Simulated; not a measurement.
# How the conductance of TiC/AlN/NbN changes with thickness, part 6 of 6

Aim: the conductance of TiC/AlN/NbN junctions as the barrier thickens. The lower electrode is TiC rock salt(001), the upper one NbN rock salt(001); the barrier is AlN zinc blende(001) (Al and N faces). In the first transport cell, after relaxation, the nearest pair of electrode and barrier is C–Al at 2.53 Å, at a slant, at the lower face and Nb–N at 2.16 Å, at a slant, at the upper one. All share a net of side 3.087 Å, which strains the lower electrode by +0.8 %, the upper one by -1.2 % and the barrier by -0.8 %, against typed lattice constants near PBE's. The first steps treat the bulk electrodes alone.

PBE DFT, plane waves, PAW files (the session's first sound run).

So far, transmission at the Fermi level (a spin, zone mean): step 5 (transmission over a wide range of energy) 2.8e-5; step 6 (52 atoms, atomic planes in the barrier 4, gap between the …) 0.00390; step 7 (54 atoms, atomic planes in the barrier 6, gap between the …) 3.2e-4.

## Step 10: Conductance on a fine mesh, 60 atoms

Level of this step: PBE DFT, plane waves, PAW files; ballistic transmission by layer matching between semi-infinite leads.

System of this step: TiC/AlN/NbN. The cell holds 60 atoms: 12 C, 12 Ti, 6 Al, 18 N and 12 Nb. Cell: a = 3.087 Å, b = 3.087 Å, c = 78.494 Å, α = 90.0°, β = 90.0°, γ = 90.0°. Regions: left electrode, 24 atoms (12 C and 12 Ti); barrier, 12 atoms (6 Al and 6 N); right electrode, 24 atoms (12 N and 12 Nb). Vacuum lies along c.

Barrier layers are added or taken out in the middle, and the relaxed faces stay.

The input, input.yaml:

```yaml
crystal:
  lattice:
    - [3.087, 0.0, 0.0]
    - [0.0, 3.087, 0.0]
    - [0.0, 0.0, 78.4939446621]
  atoms:
    - { symbol: C, position: [0.5, 0.5, 0.0891788536] }
    - { symbol: Ti, position: [0.0, 0.0, 0.0891788536] }
    - { symbol: C, position: [0.0, 0.0, 0.11668] }
    - { symbol: Ti, position: [0.5, 0.5, 0.11668] }
    - { symbol: C, position: [0.5, 0.5, 0.1441811464] }
    - { symbol: Ti, position: [0.0, 0.0, 0.1441811464] }
    - { symbol: C, position: [0.0, 0.0, 0.1716822929] }
    - { symbol: Ti, position: [0.5, 0.5, 0.1716822929] }
    - { symbol: C, position: [0.5, 0.5, 0.1991834393] }
    - { symbol: Ti, position: [0.0, 0.0, 0.1991834393] }
    - { symbol: C, position: [0.0, 0.0, 0.2266845857] }
    - { symbol: Ti, position: [0.5, 0.5, 0.2266845857] }
    - { symbol: C, position: [0.5, 0.5, 0.2541857321] }
    - { symbol: Ti, position: [0.0, 0.0, 0.2541857321] }
    - { symbol: C, position: [0.0, 0.0, 0.2816868785] }
    - { symbol: Ti, position: [0.5, 0.5, 0.2816868785] }
    - { symbol: C, position: [0.5, 0.5, 0.3091880249] }
    - { symbol: Ti, position: [0.0, 0.0, 0.3091880249] }
    - { symbol: C, position: [0.0, 0.0, 0.3366891713] }
    - { symbol: Ti, position: [0.5, 0.5, 0.3366891713] }
    - { symbol: C, position: [0.5, 0.5, 0.3641903178] }
    - { symbol: Ti, position: [0.0, 0.0, 0.3641903178] }
    - { symbol: C, position: [0.0, 0.0, 0.3939130494] }
    - { symbol: Ti, position: [0.5, 0.5, 0.3905603936] }
    - { symbol: Al, position: [0.5, 0.0, 0.4195309936] }
    - { symbol: "N", position: [0.0, 0.0, 0.4341340487] }
    - { symbol: Al, position: [0.0, 0.5, 0.4482821894] }
    - { symbol: "N", position: [0.5, 0.5, 0.4623595478] }
    - { symbol: Al, position: [0.5, 0.0, 0.4765614288] }
    - { symbol: "N", position: [0.0, 0.0, 0.4906426097] }
    - { symbol: Al, position: [0.0, 0.5, 0.5048444908] }
    - { symbol: "N", position: [0.5, 0.5, 0.5189256716] }
    - { symbol: Al, position: [0.5, 0.0, 0.5331275527] }
    - { symbol: "N", position: [0.0, 0.0, 0.5472087335] }
    - { symbol: Al, position: [0.0, 0.5, 0.5614358842] }
    - { symbol: "N", position: [0.5, 0.5, 0.5752129946] }
    - { symbol: "N", position: [0.0, 0.5, 0.6018619215] }
    - { symbol: Nb, position: [0.5, 0.0, 0.5944551524] }
    - { symbol: "N", position: [0.5, 0.0, 0.6275673471] }
    - { symbol: Nb, position: [0.0, 0.5, 0.6275673471] }
    - { symbol: "N", position: [0.0, 0.5, 0.655892727] }
    - { symbol: Nb, position: [0.5, 0.0, 0.655892727] }
    - { symbol: "N", position: [0.5, 0.0, 0.684218107] }
    - { symbol: Nb, position: [0.0, 0.5, 0.684218107] }
    - { symbol: "N", position: [0.0, 0.5, 0.7125434869] }
    - { symbol: Nb, position: [0.5, 0.0, 0.7125434869] }
    - { symbol: "N", position: [0.5, 0.0, 0.7408688668] }
    - { symbol: Nb, position: [0.0, 0.5, 0.7408688668] }
    - { symbol: "N", position: [0.0, 0.5, 0.7691942468] }
    - { symbol: Nb, position: [0.5, 0.0, 0.7691942468] }
    - { symbol: "N", position: [0.5, 0.0, 0.7975196267] }
    - { symbol: Nb, position: [0.0, 0.5, 0.7975196267] }
    - { symbol: "N", position: [0.0, 0.5, 0.8258450066] }
    - { symbol: Nb, position: [0.5, 0.0, 0.8258450066] }
    - { symbol: "N", position: [0.5, 0.0, 0.8541703865] }
    - { symbol: Nb, position: [0.0, 0.5, 0.8541703865] }
    - { symbol: "N", position: [0.0, 0.5, 0.8824957665] }
    - { symbol: Nb, position: [0.5, 0.0, 0.8824957665] }
    - { symbol: "N", position: [0.5, 0.0, 0.9108211464] }
    - { symbol: Nb, position: [0.0, 0.5, 0.9108211464] }
kpoints:
  mp_grid: { grid: [10, 10, 1] }
scf:
  occupations: { method: fermi_dirac, width: 0.1 }
  max_iter: 150
hamiltonian:
  xc: pbe
output:
  transmission:
    kmesh: [26, 26]
    e_range: [-0.26, 0.27]
    de: 0.0375
    leads: [[10, 12], [48, 50]]
```

The run is started by

```
> dft run input.yaml --threads 4 --pin off --max-ram 10240MiB --backend cpu --events-out ev --progress --plain --runs-dir out
```

Numbers of over 12 decimals in the logs are rounded to 6 here.

The program printed:

```text
Engine: dft, aarch64-unknown-linux-gnu
Pseudopotentials: kind: paw
Pseudopotential: C, paw, valence charge 4, recommended cutoff 420 eV (normal), C.paw
Pseudopotential: Ti, paw, valence charge 12, recommended cutoff 420 eV (normal), Ti.paw
Pseudopotential: Al, paw, valence charge 3, recommended cutoff 420 eV (normal), Al.paw
Pseudopotential: N, paw, valence charge 5, recommended cutoff 420 eV (normal), N.paw
Pseudopotential: Nb, paw, valence charge 13, recommended cutoff 420 eV (normal), Nb.paw
Functional definition: PBE
  parameter kappa = 0.804
  parameter beta = 0.066725
  exchange = pbe_x(kappa = kappa, mu = beta*pi^2/3)
  correlation = pbe_c(beta = beta)
Crystal: 60 atoms, lattice volume = 748.013 Å³
Basis set: ecut = 420 eV, 14695 PW (Γ)
Bands: 288, of which v1, the nominal top of the filled ones, is band 228 counted from 1 (227 counted from 0)
Symmetry: 4 space group operations
Space group: Pmm2 (ITA 25), of the structure as read, at distance tolerance 9.1e-5 Å
k-points: 36 of 100
Non-local potential: C, projectors of the file, l = 0: 2, l = 1: 2, l = 2: 1
Non-local potential: Ti, projectors of the file, l = 0: 3, l = 1: 2, l = 2: 3, l = 3: 1
Non-local potential: Al, projectors of the file, l = 0: 2, l = 1: 2, l = 2: 1
Non-local potential: N, projectors of the file, l = 0: 2, l = 1: 2, l = 2: 1
Non-local potential: Nb, projectors of the file, l = 0: 3, l = 1: 2, l = 2: 2, l = 3: 1
PAW form: soft (Blöchl's): semilocal exchange-correlation on the pseudo side does not see the compensation charge
PAW one-centre angular grid: C, 110 points (default); XC on 64 Gauss nodes
PAW one-centre angular grid: Ti, 590 points (default); XC on 64 Gauss nodes
PAW one-centre angular grid: Al, 110 points (default); XC on 64 Gauss nodes
PAW one-centre angular grid: N, 110 points (default); XC on 64 Gauss nodes
PAW one-centre angular grid: Nb, 590 points (default); XC on 64 Gauss nodes
Initial density: superposition of atomic densities (neutral atoms: chi_scale 0, normalization atom), corrected by the library's trained network
Initial wavefunctions: pseudopotential atomic-orbital guess
Functional: x = pbe(κ = 0.804, μ = 0.219515), c = pbe(β = 0.066725)
SCF iter   1: F=—  HF=-97826.785390 eV  |F-HF|=—  |Δ(HF+E_count)|=         —  Δρ=6.82e-3  dr2=9.09e1  ethr=1.77e-3  ⟨swp⟩=7.5  Hψ=47316  notcnv=0  defer=4
preconditioner: auto → LDOS  [metal: Δε(μ)=0.022 eV  Ē_g=8.066 eV  σ=0.100 eV  W_gap=0.05  n_scr=210 (ndim 8)  ℏωp=22.1 eV  f_vac=0.138  D(μ)=16.88/eV (n_scr^D=50)  β→1.0]
```

Run time: 2.5 min. Hardware: 4 threads of Arm Neoverse V1, shared host; peak memory 7.6 GiB.

The run was cut off at its time limit.

## Step 11: Fit against thickness

This step: Fit of the logarithm of the conductance against the barrier's thickness, from PBE DFT, plane waves, PAW files.

No new run: the logarithm is fitted against the thickness.

Numbers from this step:

| Property | Result |
| --- | --- |
| decay constant of the conductance | 0.71 Å⁻¹ |
| r.m.s. misfit of ln G | 0.15 |

From the end points alone, β = ln(3.08e+12 / 1.34e+11) / 4.44 Å = 3.13 / 4.44 Å = 0.71 Å⁻¹. One end point carries an error estimate of 42 %; a factor of 1.4 on it would move β by 0.08 Å⁻¹.

## Step 12: Summary of results

| Item | Value |
| --- | --- |
| 1/G at 7.28 Å gap | 0.325 Ω um² |
| 1/G at 11.7 Å gap | 7.45 Ω um² |
| decay constant β | 0.71 Å⁻¹ |

A fit of ln G against d gives β = 0.71 Å⁻¹, and step by step the slopes are 0.85 and 0.56 Å⁻¹. They differ by more than a fifth, so the fit is an average; how much of this is a real bend and how much error of the runs wasn't traced. At the Fermi level the layers of the barrier in the wide-window run (8 planes) hold from 0.0036 to 0.30 states an eV and atom. The program's largest error estimate on these conductances is 60 %, from the mesh across the current, in the run that gave 4.7e11 S/m². No spin-orbit coupling, phonons, disorder or image charges enter; the interfaces are ordered, one cell wide and lattice-matched by strain. Semilocal gaps are too small, which can bring a band edge of the barrier nearer to the Fermi level than it is.

[Logs are printed without paths, hosts, clocks, repeated set-up lines and the standing remarks that a program may print on its own settings, such as how far it seeks lower states.]

[Hosts, paths, dates, database ids (printed as entryN), source tags and the programs' standing remarks are cut or masked in the printed files.]
